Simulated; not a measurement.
## BP (model cell, started as NiAs type): following an unstable mode

Which phase does BP (model cell, started as NiAs type) fall into along its unstable mode, and how much energy does it gain?

Calculated with an electronic-structure code; DFT PBE, scalar-relativistic, plane waves, PAW; PAW set soft_1.

The structure was built from a prototype and need not be the compound's stable phase.

## Step 1: The structure

It takes space group P6_3/mmc (No. 194, hexagonal). The conventional cell has a = 3.066 Å, b = 3.066 Å, c = 5.077 Å, α = 90.00°, β = 90.00°, γ = 120.00°. B has 6 P at 2.18 Å nearest. P has 6 B at 2.18 Å nearest. Farther neighbours are not listed.

As a file:

```cif
data_structure
_symmetry_space_group_name_H-M 'P6_3/mmc'
_symmetry_Int_Tables_number 194
_cell_length_a 3.0662
_cell_length_b 3.0662
_cell_length_c 5.0770
_cell_angle_alpha 90.000
_cell_angle_beta 90.000
_cell_angle_gamma 120.000
_cell_volume 41.34
loop_
_atom_site_label
_atom_site_type_symbol
_atom_site_symmetry_multiplicity
_atom_site_Wyckoff_symbol
_atom_site_fract_x
_atom_site_fract_y
_atom_site_fract_z
_atom_site_occupancy
B1 B 2 a 0.00000 0.00000 0.00000 1
P1 P 2 c 0.33333 0.66667 0.25000 1
```

## Step 2: Phonons on a q mesh

The cell comes from relaxations at this level that are not shown. Stability and thermal properties need the whole zone. Linear response on a 3×3×2 q mesh gives force constants as far as a supercell of that size would.

input.yaml

```yaml
crystal:
  lattice:
    - [3.066222355, 0.0, 0.0]
    - [-1.5331111775, 2.6554264531, 0.0]
    - [0.0, 0.0, 5.077006975]
  atoms:
    - { symbol: B, position: [0.0, 0.0, 0.0] }
    - { symbol: B, position: [0.0, 0.0, 0.5] }
    - { symbol: P, position: [0.3333333333, 0.6666666667, 0.25] }
    - { symbol: P, position: [0.6666666667, 0.3333333333, 0.75] }
kpoints:
  mp_grid: { grid: [15, 15, 8] }
hamiltonian:
  xc: pbe
  pseudopotentials: { kind: paw, paw: { folder: soft_1 } }
scf:
  occupations: { method: methfessel_paxton, width: 0.2 }
output:
  eigenvalues: true
phonons:
  method: dfpt
  qmesh: [3, 3, 2]
  temperatures: { t_max: 1000, t_step: 50 }
  qpath:
    path:
      - [[0.0, 0.0, 0.0], [0.5, 0.0, 0.0], [0.33333333, 0.33333333, 0.0], [0.0, 0.0, 0.0], [0.0, 0.0, 0.5], [0.5, 0.0, 0.5], [0.33333333, 0.33333333, 0.5], [0.0, 0.0, 0.5]]
      - [[0.5, 0.0, 0.5], [0.5, 0.0, 0.0]]
      - [[0.33333333, 0.33333333, 0.5], [0.33333333, 0.33333333, 0.0]]
    npoints: 10
```

Launch:

```
$ dft run input.yaml --threads 4 --pin off --max-ram 10240MiB --backend cpu --events-out ev --progress --plain --runs-dir out
```

Numbers of over 12 decimals in the logs are rounded to 6 here.

Output:

```text
Warning: phonons: the dynamical matrix that this run interpolates holds no multipole term above the dipole-dipole one, and a site of this crystal is no centre of inversion, so its interpolated transverse optical and acoustic branches and sound speeds can stay off near Gamma, and the density of states and the thermodynamics with them. What a run solves at a wave vector of phonons.qpoints, Gamma apart, where the deck admits one, is free of this, and under fd what a larger phonons.supercell samples
Engine: dft, aarch64-unknown-linux-gnu
Pseudopotentials: kind: paw
Pseudopotential: B, paw, valence charge 3, recommended cutoff 420 eV (normal), soft_1/B.paw
Pseudopotential: P, paw, valence charge 5, recommended cutoff 420 eV (normal), soft_1/P.paw
Functional definition: PBE
  parameter kappa = 0.804
  parameter beta = 0.066725
  exchange = pbe_x(kappa = kappa, mu = beta*pi^2/3)
  correlation = pbe_c(beta = beta)
Crystal: 4 atoms, lattice volume = 41.338 Å³
Basis set: ecut = 420 eV, 785 PW (Γ), exchange–correlation on 48×48×72 points (8 copies of the dense FFT grid, shifted against one another)
Bands: 12, of which v1, the nominal top of the filled ones, is band 8 counted from 1 (7 counted from 0)
Symmetry: 24 space group operations
k-points: 135 of 1800
Non-local potential: B, projectors of the file, l = 0: 2, l = 1: 2, l = 2: 1
Non-local potential: P, projectors of the file, l = 0: 2, l = 1: 2, l = 2: 1
PAW form: soft (Blöchl's): semilocal exchange-correlation on the pseudo side does not see the compensation charge
PAW one-centre angular grid: B, 110 points (default); XC on 64 Gauss nodes
PAW one-centre angular grid: P, 110 points (default); XC on 64 Gauss nodes
Initial density: superposition of atomic densities (chi_scale 0.1, normalization cell, long waves kept (reshape's long-wave potential 0.00 eV rms))
Initial wavefunctions: pseudopotential atomic-orbital guess
Functional: x = pbe(κ = 0.804, μ = 0.219515), c = pbe(β = 0.066725)
SCF iter   1: F=—  HF=-1820.539962 eV  |F-HF|=—  |Δ(HF+E_count)|=         —  Δρ=5.23e-2  dr2=1.42e0  ethr=3.10e-3  ⟨swp⟩=5.3  Hψ=10267  notcnv=0
preconditioner: auto → none  [metal: Δε(μ)=0.004 eV  Ē_g=9.649 eV  σ=0.200 eV  W_gap=0.02  n_scr=2 (ndim 8)  ℏωp=23.1 eV  f_vac=0.000  D(μ)=1.11/eV (n_scr^D=2)  sad-step TF]
SCF iter   2: F=—  HF=-1820.275125 eV  |F-HF|=—  |Δ(HF+E_count)|=   2.65e-1  S|Δr|=    0.00e0  Δρ=3.09e-2  dr2=5.01e-1  ethr=3.10e-3  ⟨swp⟩=1.6  Hψ=2838  notcnv=0  defer=3
SCF iter   3: F=—  HF=-1820.133739 eV  |F-HF|=—  |Δ(HF+E_count)|=   1.41e-1  S|Δr|=    0.00e0  Δρ=1.60e-3  dr2=8.88e-4  ethr=3.10e-3  ⟨swp⟩=2.6  Hψ=3077  notcnv=0  defer=3
SCF iter   4: F=—  HF=-1820.134248 eV  |F-HF|=—  |Δ(HF+E_count)|=   5.09e-4  S|Δr|=    0.00e0  Δρ=2.98e-4  dr2=2.24e-5  ethr=5.55e-6  ⟨swp⟩=2.6  Hψ=2824  notcnv=0  defer=3
SCF iter   5: F=—  HF=-1820.134252 eV  |F-HF|=—  |Δ(HF+E_count)|=   4.24e-6  S|Δr|=    0.00e0  Δρ=3.57e-5  dr2=4.65e-7  ethr=1.40e-7  ⟨swp⟩=2.3  Hψ=2639  notcnv=0  defer=3
SCF iter   6: F=—  HF=-1820.134251 eV  |F-HF|=—  |Δ(HF+E_count)|=   9.22e-7  S|Δr|=    0.00e0  Δρ=4.40e-6  dr2=4.24e-9  ethr=2.91e-9  ⟨swp⟩=2.3  Hψ=2703  notcnv=0  defer=11
SCF iter   7: F=—  HF=-1820.134251 eV  |F-HF|=—  |Δ(HF+E_count)|=   4.19e-9  S|Δr|=    0.00e0  Δρ=3.90e-7  dr2=3.15e-11  ethr=2.65e-11  ⟨swp⟩=2.2  Hψ=2656  notcnv=0  defer=11
SCF iter   8: F=-1820.134251 eV  HF=-1820.134251 eV  |F-HF|=1.36e-12  |Δ(HF+E_count)|=  3.75e-11  S|Δr|=    0.00e0  Δρ=2.47e-8  dr2=8.78e-14  ethr=1.00e-12  ⟨swp⟩=5.8  Hψ=7135  notcnv=0
SCF 1 converged in 8 iterations: F = -1820.134251 eV  dr2 = 8.78e-14
  greatest PAW one-centre occupation: 0.793 electrons in one spin orbital (limit 2), on the P atom at site 3 (counted from 0), in its partial waves of l = 0
Initial density: read from a saved state, or passed on in memory by an earlier SCF of this step, an earlier step, the calling program or the single point that the run made first
iter 1 solved again at ethr=2.06e-7 eV; its pass at ethr=3.10e-3 eV (dr2=3.29e-5 eV) is discarded
SCF iter   1: F=—  HF=-1820.134251 eV  |F-HF|=—  |Δ(HF+E_count)|=         —  Δρ=2.55e-7  dr2=3.47e-11  ethr=2.06e-7  ⟨swp⟩=3.1  Hψ=15591  notcnv=0
eigensolver tolerance schedule: the retry pair's looser diagonalisation over-reported the residual by 947954.20 of it (diagonalisation noise at an unbounded share of the residual, at the tolerance the schedule requests for it); recorded, not acted on — ethr = c·dr2/N_el stays at c = 1.0e-1
preconditioner: auto → none  [metal: Δε(μ)=0.020 eV  Ē_g=9.701 eV  σ=0.200 eV  W_gap=0.08  n_scr=2 (ndim 8)  ℏωp=23.1 eV  f_vac=0.000  D(μ)=1.36/eV (n_scr^D=8)]
SCF iter   2: F=—  HF=-1820.134251 eV  |F-HF|=—  |Δ(HF+E_count)|=   4.74e-7  S|Δr|=    0.00e0  Δρ=1.93e-7  dr2=2.15e-11  ethr=1.00e-12  ⟨swp⟩=3.3  Hψ=3855  notcnv=0
SCF iter   3: F=-1820.134251 eV  HF=-1820.134251 eV  |F-HF|=4.09e-12  |Δ(HF+E_count)|=  4.77e-12  S|Δr|=    0.00e0  Δρ=1.05e-7  dr2=6.21e-12  ethr=1.00e-12  ⟨swp⟩=1.5  Hψ=4880  notcnv=0
SCF 2 converged in 3 iterations: F = -1820.134251 eV  dr2 = 6.21e-12
phonons: the bands overlap, so this run is a metal and interpolates without the dipole-dipole term. If the crystal is really an insulator or semiconductor, its LO-TO splitting is missing
NSCF: frozen V_eff on 135 k-points
WARN: eigensolver did not converge in 2 slots of this pass, the one above among them; of largest residual over every band (k=41): 1 band(s) unlocked (lowest unlocked band 11, counted from 0; max residual 9.48e-6 eV among the unlocked bands, 9.48e-6 eV over every band); of lowest unlocked band (k=41): band 11
NSCF: frozen V_eff on 488 k-points
DFPT response loops at q = (0, 0, 0) (fractional): preconditioner auto → Kerker (q_TF=auto, 2.329 Å⁻¹) (partly filled bands, converged f_vac=0.000); β = 1.00, the filter's whole step (`scf.mixing.beta` (0.50) is not read by the response loops under this deck's `scf.mixing.preconditioner`; to damp them name `kerker` or `kerker_dos`, under which they read `scf.mixing.beta`, and type it under 1.00, their step now; both keys bind the ground state too); Broyden in place of MSR1
NSCF: frozen V_eff on 976 k-points
DFPT response loops at q = (0, 0, -0.5) (fractional): mixed as the last ones told, above
NSCF: frozen V_eff on 1920 k-points
DFPT response loops at q = (0, 0.333333, 0) (fractional): mixed as the last ones told, above
NSCF: frozen V_eff on 1920 k-points
DFPT response loops at q = (0, 0.333333, -0.5) (fractional): mixed as the last ones told, above
NSCF: frozen V_eff on 1830 k-points
DFPT response loops at q = (0.333333, 0.333333, 0) (fractional): mixed as the last ones told, above
NSCF: frozen V_eff on 1830 k-points
DFPT response loops at q = (0.333333, 0.333333, -0.5) (fractional): mixed as the last ones told, above
SCF converged after 8 iterations
Stability not checked: this state was not tested for a lower state beside it, because cold or Methfessel-Paxton smearing, or corrected tetrahedra, fill the levels in a way that the test cannot read (fill_not_monotonic; see scf.lower_state_search)
Free energy (F): -1820.134251 eV
Harris-Foulkes:  -1820.134251 eV  (|F-HF|=1.36e-12)
Internal energy: -1820.132741 eV  (E = F + TS)
E sigma→0 (E₀):  -1820.133874 eV
Entropy (-TS):   -0.001509 eV (-0.377 meV/atom)
Fermi energy:    11.615618 eV
--- Per-component energies (eV) ---
  E_band       = 77.498325
  E_kinetic    = 233.191629
  E_local      = -41.921975  (includes V_loc(G=0)·N_el)
  E_nonlocal   = 81.957051
  E_hartree    = 12.135540
  E_xc         = -211.802403
  E_vxc        = -200.093993  (∫ρ·V_xc dr)
  E_paw        = -1271.942175  (= ΣΔE_a)
  E_vpaw       = -19.905474  (= ΣTr[D̂ρ^β])
  E_aug_tail   = 0.000007  (compensation charges beyond the density's cutoff)
  E_ewald      = -621.750415
  E_smearing   = -0.001509  (= −TS)
  E_closure    = -0.000000  (closes the sum)
  Σ components = -1820.134251   (vs F -1820.134251, Δ=0.00e0)
--- Band table (eV; the first three rows and the last of 135) ---
  k-point 0: bands = [... 4 lower, 10.4686, 11.7867, 12.7186, 12.7186, 14.4829, 14.4829, 16.0859, 16.1855]
  k-point 1: bands = [... 4 lower, 10.5350, 11.1251, 12.6245, 12.6245, 14.4786, 14.4786, 16.1061, 16.2326]
  k-point 2: bands = [... 4 lower, 10.7309, 10.7309, 12.3377, 12.3377, 14.5569, 14.5569, 16.1589, 16.2836]
  k-point 134: bands = [... 4 lower, 3.8438, 3.8438, 11.5991, 11.5991, 11.8920, 11.8920, 13.9488, 13.9488]
--- Phonons (Γ-DFPT): 4 representative perturbations + reference (Σ response iterations 12) ---
  ASR residual: 9.439e-6 → 0.000e0 eV/Å²; symmetrization residual: 1.253e-7 eV/Å²
  ASR residual per site (eV/Å²): 9.44e-6 9.44e-6 5.14e-6 5.14e-6
  Γ frequencies (cm⁻¹): -440.99 -322.85 -322.85 0.00 0.00 0.00 187.12 187.12 271.01 271.01 277.85 391.89
--- Phonons (arbitrary-q DFPT): 6 irreducible q on the 3×3×2 mesh ---
  q = [0.0000, 0.0000, 0.0000] (star 1, of the zone-centre solve; hermiticity 2.16e-8, symmetrization 5.05e-15): -440.99 -322.85 -322.85 -0.00 -0.00 0.00 187.12 187.12 271.01 271.01 277.85 391.89
  q = [0.0000, 0.0000, -0.5000] (star 1, 4 solved perturbations in 1135 linear systems a pass and spin channel, the states on 488 of 1800 k-point pairs; hermiticity 5.67e-8, symmetrization 2.01e-11): -220.21 -220.21 -129.00 -129.00 -129.00 -129.00 260.44 260.44 260.44 260.44 285.40 285.40
  q = [0.0000, 0.3333, 0.0000] (star 6, 6 solved perturbations in 4680 linear systems a pass and spin channel, the states on 960 of 1800 k-point pairs; hermiticity 5.04e-8, symmetrization 8.25e-12): -377.98 -61.41 82.16 131.81 193.50 194.09 256.71 294.61 328.39 340.41 381.44 453.53
  q = [0.0000, 0.3333, -0.5000] (star 6, 6 solved perturbations in 4680 linear systems a pass and spin channel, the states on 960 of 1800 k-point pairs; hermiticity 6.23e-8, symmetrization 1.15e-11): -197.69 -197.69 78.50 78.50 172.58 172.58 261.31 261.31 313.27 313.27 372.72 372.72
  q = [0.3333, 0.3333, 0.0000] (star 2, 4 solved perturbations in 2068 linear systems a pass and spin channel, the states on 915 of 1800 k-point pairs; hermiticity 3.58e-8, symmetrization 1.60e-8): -398.97 121.33 121.33 151.43 274.57 274.57 317.54 352.46 352.46 364.80 364.80 365.09
  q = [0.3333, 0.3333, -0.5000] (star 2, 4 solved perturbations in 2068 linear systems a pass and spin channel, the states on 915 of 1800 k-point pairs; hermiticity 5.86e-8, symmetrization 3.23e-8): -168.93 -168.93 88.71 88.71 303.53 303.53 327.42 327.42 342.30 342.30 418.33 418.33
  sum rule: each row above includes the acoustic sum rule's correction from the zone centre's row sums; it moved no ω² by more than (0.49 cm⁻¹)²
  mesh force constants: q→R imaginary residual 0.00e0; ASR residual 9.439e-6 → 0.000e0 eV/Å²; symmetrization residual 3.553e-15 eV/Å²
  interpolated dispersion: 93 rows × 12 modes
  density of states and harmonic sums: on the 24×24×12 q-mesh, interpolated from the force constants of a 3×3×2 supercell (no non-analytic term)
  largest difference from the sums on the solved wave vectors: F 1.17e-1 eV, S 1.65e-4 and C_V 4.85e-5 eV/K
  zero-point energy: 0.159282 eV/cell   skipped modes (ω ≤ 0): 805, of them read as no rigid motion or as one in doubt: 802 (1.771e0 modes/cell left out, lowest -440.99 cm⁻¹)   left out of the sums: 1.48e-1 of the cell's modes: C_V's classical limit lies that fraction below 3 k_B per atom; for a crystal, a wire or a layer, F and S can be off by more, and a phonons.interpolated_qmesh denser along its periods is the remedy for the sampling
```

Run time: 2.8 min. Hardware: 4 threads of Arm Neoverse V1, shared host; peak memory 1.3 GiB.

This step gave:

```yaml
volume_per_atom: 10.33 Å³
gap_on_the_k_mesh: 0 eV
sum_rule_residual_before_enforcement: 9.44e-6 eV/Å²
lowest_frequency_on_the_path: -441.0 cm⁻¹
point_group: 6/mmm
highest_frequency_on_the_path_or_at_a_solved_wavevector: 489.3 cm⁻¹
highest_optical_mode_at_the_zone_centre_no_lo_to_term: 391.9 cm⁻¹
lowest_optical_zone_centre_mode: -441.0 cm⁻¹
lowest_mode_on_the_q_mesh_acoustic_modes_at_gamma_apart: -441.0 cm⁻¹
```

Frequencies (cm⁻¹) solved at each irreducible wavevector; negative means imaginary. Frequencies by wavevector, by row:

```csv
q in reciprocal lattice units,star,mode 1,mode 2,mode 3,mode 4,mode 10,mode 11,mode 12
0 0 0,1,-441,-322.9,-322.9,0,271,277.9,391.9
0 0 -0.5,1,-220.2,-220.2,-129,-129,260.4,285.4,285.4
0 0.3333 0,6,-378,-61.4,82.2,131.8,340.4,381.4,453.5
0 0.3333 -0.5,6,-197.7,-197.7,78.5,78.5,313.3,372.7,372.7
0.3333 0.3333 0,2,-399,121.3,121.3,151.4,364.8,364.8,365.1
0.3333 0.3333 -0.5,2,-168.9,-168.9,88.7,88.7,342.3,418.3,418.3
```

Interpolated from a 3×3×2 q mesh. The phonon branches at the labelled points (cm⁻¹):

```csv
point,branch 1,branch 2,branch 3,branch 4,branch 9,branch 10,branch 11,branch 12
Γ,-441,-323,-323,0,271,271,278,392
halfway,-397,-189,90,119,322,324,364,409
M,-363,74,141,163,352,375,421,489
halfway,-382,56,148,182,349,367,403,450
K,-399,121,121,151,352,365,365,365
halfway,-391,-96,96,132,312,318,372,421
Γ,-441,-323,-323,0,271,271,278,392
halfway,-387,-264,-264,23,215,277,277,365
A,-220,-220,-129,-129,260,260,285,285
halfway,-203,-203,107,107,257,257,351,351
L,-188,-188,73,73,355,355,407,407
halfway,-178,-178,82,82,346,346,412,412
H,-169,-169,89,89,342,342,418,418
halfway,-199,-199,91,91,276,276,358,358
A,-220,-220,-129,-129,260,260,285,285
jump to L,-188,-188,73,73,355,355,407,407
halfway,-323,38,163,169,353,364,408,455
M,-363,74,141,163,352,375,421,489
jump to H,-169,-169,89,89,342,342,418,418
halfway,-338,103,103,122,339,343,398,398
K,-399,121,121,151,352,365,365,365
```

Symmetry leaves 6 wavevectors to solve. The lowest mode among them, the acoustic zeros apart, lies at Γ and is imaginary, 441.0i cm⁻¹, so the energy falls along it.

## Step 3: The mode frozen in, largest atomic shift 0 Å

The mode followed lies at Γ with frequency 441.0i cm⁻¹, the softest among the wavevectors solved. At small amplitude the distorted cell has space group no. 186 by a symmetry search on the positions. The undistorted cell that holds it gives the zero of energy on the same k mesh.

input.yaml, the sections that differ from step 2:

```yaml
output:
  forces: true
  stress: true
  eigenvalues: true
# crystal, kpoints, hamiltonian, scf: as in step 2
# phonons: removed
```

Output:

```text
[...]
Crystal: 4 atoms, lattice volume = 41.338 Å³
Basis set: ecut = 420 eV, 785 PW (Γ), exchange–correlation on 48×48×72 points (8 copies of the dense FFT grid, shifted against one another)
Bands: 12, of which v1, the nominal top of the filled ones, is band 8 counted from 1 (7 counted from 0)
Symmetry: 24 space group operations
[...]
k-points: 135 of 1800
[...]
--- Band table (eV; the first three rows and the last of 135) ---
  k-point 0: bands = [... 4 lower, 10.4686, 11.7867, 12.7186, 12.7186, 14.4829, 14.4829, 16.0859, 16.1855]
  k-point 1: bands = [... 4 lower, 10.5350, 11.1251, 12.6245, 12.6245, 14.4786, 14.4786, 16.1061, 16.2326]
  k-point 2: bands = [... 4 lower, 10.7309, 10.7309, 12.3377, 12.3377, 14.5569, 14.5569, 16.1589, 16.2836]
  k-point 134: bands = [... 4 lower, 3.8438, 3.8438, 11.5990, 11.5990, 11.8920, 11.8920, 13.9488, 13.9488]
[key lines of the parts left out:]
SCF converged after 6 iterations
Free energy (F): -1820.134251 eV
Fermi energy:    11.615615 eV
P = ⅓ Tr σ = -0.0058 GPa (-0.058 kbar)
```

Run time: 1 s. Hardware: 4 threads; peak memory 0.33 GiB.

Numbers from this step:

```yaml
pressure: -0.005841 GPa
energy_from_the_undistorted_cell: 0 meV/atom
```

The run ends at a pressure of -0.01 GPa.

## Step 4: The mode frozen in, largest atomic shift 0.6 Å

The atoms are moved along the unstable eigenvector, the largest shift by 0.6 Å, with the cell fixed.

input.yaml, the sections that differ from step 3:

```yaml
crystal:
  lattice:
    - [3.066222355, 0.0, 0.0]
    - [-1.5331111775, 2.6554264531, 0.0]
    - [0.0, 0.0, 5.077006975]
  atoms:
    - { symbol: B, position: [0.0, 0.0, -0.1181798652] }
    - { symbol: B, position: [0.0, 0.0, 0.3818201348] }
    - { symbol: P, position: [0.3333333333, 0.6666666667, 0.2912453722] }
    - { symbol: P, position: [0.6666666667, 0.3333333333, 0.7912453722] }
# kpoints, hamiltonian, scf, output: as in step 3
```

Output:

```text
[...]
Crystal: 4 atoms, lattice volume = 41.338 Å³
Basis set: ecut = 420 eV, 785 PW (Γ), exchange–correlation on 48×48×72 points (8 copies of the dense FFT grid, shifted against one another)
Bands: 12, of which v1, the nominal top of the filled ones, is band 8 counted from 1 (7 counted from 0)
Symmetry: 12 space group operations
[...]
k-points: 135 of 1800 (time reversal used)
[...]
--- Band table (eV; the first three rows and the last of 135) ---
  k-point 0: bands = [... 4 lower, 8.9511, 10.0239, 10.0239, 12.9403, 14.7207, 14.7207, 15.1162, 16.5359]
  k-point 1: bands = [... 4 lower, 8.9906, 9.9842, 9.9842, 11.8950, 14.7377, 14.7377, 15.6982, 16.5148]
  k-point 2: bands = [... 4 lower, 9.1041, 9.8692, 9.8692, 10.1305, 14.8104, 14.8104, 16.1182, 16.1257]
  k-point 134: bands = [... 4 lower, 3.2600, 3.2600, 11.0539, 11.0539, 11.8153, 11.8153, 15.8981, 15.8981]
[key lines of the parts left out:]
SCF converged after 7 iterations
Free energy (F): -1821.371209 eV
Fermi energy:    11.548249 eV
P = ⅓ Tr σ = 31.5208 GPa (315.208 kbar)
```

Wall time 2.2 s (4 threads); peak memory 0.34 GiB; 8.3 s of CPU time.

Numbers from this step:

| Item | Value |
| --- | --- |
| pressure | 31.52 GPa |
| energy from the undistorted cell | -309.4 meV/atom |

The energy, extrapolated to zero smearing, is -309.40 meV/atom against the undistorted cell.

The run ends at a pressure of 31.52 GPa, with forces up to 0.044 eV/Å.

## Step 5: Energy along the mode, all amplitudes (two of the runs are shown above)

An imaginary frequency means negative curvature, so the energy should fall and then rise again as anharmonic terms take over.

This step gave:

```yaml
depth_at_the_lowest_point_sampled: 309.4 meV/atom
largest_atomic_shift_at_that_point: 0.6 Å
```

Table of energy from the parent by largest atomic shift:

```csv
largest atomic shift (Å),energy from the parent (meV/atom)
0.000,0
0.040,-4.14
0.080,-15.7
0.140,-45.3
0.220,-103
0.320,-190
0.450,-280
0.600,-309
```

Displacement at unit largest shift by atom:

```csv
atom,x (Å),y (Å),z (Å),size
B1,0.00,0.00,-1.00,1.00
B2,0.00,0.00,-1.00,1.00
P3,0.00,0.00,0.35,0.35
P4,0.00,0.00,0.35,0.35
```

The lowest of the steps tried is the last one, at 0.6 Å, 309 meV/atom below the parent; the bottom of the well need not coincide with a step.

(Part 1 of 3 ends here.)

[Logs are printed without paths, hosts, clocks, repeated set-up lines and the standing remarks that a program may print on its own settings, such as how far it seeks lower states.]

[Hosts, paths, dates, database ids (printed as entryN), source tags and the programs' standing remarks are cut or masked in the printed files.]
